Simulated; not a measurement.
Entries from a set of simulations; values are calculated unless marked as measured.

```cif
data_ta
_symmetry_space_group_name_H-M 'P 1'
_symmetry_Int_Tables_number 1
_cell_length_a 2.8373
_cell_length_b 2.8373
_cell_length_c 42.4676
_cell_angle_alpha 90.000
_cell_angle_beta 90.000
_cell_angle_gamma 70.732
_cell_volume 322.73
loop_
_atom_site_label
_atom_site_type_symbol
_atom_site_fract_x
_atom_site_fract_y
_atom_site_fract_z
_atom_site_occupancy
Ta1 Ta 0.00000 0.00000 0.15362 1
Ta2 Ta 0.50000 0.50000 0.20723 1
Ta3 Ta 0.00000 0.00000 0.26295 1
Ta4 Ta 0.50000 0.50000 0.31867 1
Ta5 Ta 0.00000 0.00000 0.37229 1
_calc_subject 'Lattice dynamics of Ta(110) slab, 5 layers'
_calc_method 'DFT PBE, scalar-relativistic, plane waves, PAW'
_calc_program 'unnamed code'
_calc_settings 'cutoff 420 eV, 16×16×1 k-mesh, Methfessel-Paxton occupations, smearing width 0.2 eV'
_calc_cost '1 run, 7 min in all on 8 threads of Arm Neoverse N1, shared host (the runs of this entry)'
_calc_notes 'Values taken over the cell’s volume include its vacuum. The program’s warnings: symmetry narrowed by fft grid. With no gap, or one that is small against the smearing, the frequencies hang on the k mesh and the smearing, most of all near Kohn anomalies. Spin-orbit coupling is left out, which can matter for the heavy elements here. The starting cell was built on a prototype and not taken from a measurement. These are harmonic frequencies at zero temperature: anharmonic shifts, linewidths and thermal expansion are left out.'
_calc_space_group_within_0p01_a 'Cmmm'
_calc_area_per_atom '1.52 Å²'
_calc_electronic_character 'no gap on this mesh'
_calc_highest_optical_mode_at_the_zone_centre_no_lo_to_term '145 cm⁻¹'
_calc_lowest_optical_zone_centre_mode '23.6 cm⁻¹'
_calc_imaginary_modes_at_gamma_the_only_wavevector_solved 'none'
```

[Logs are printed without paths, hosts, clocks, repeated set-up lines and the standing remarks that a program may print on its own settings, such as how far it seeks lower states.]

[Hosts, paths, dates, database ids (printed as entryN), source tags and the programs' standing remarks are cut or masked in the printed files.]
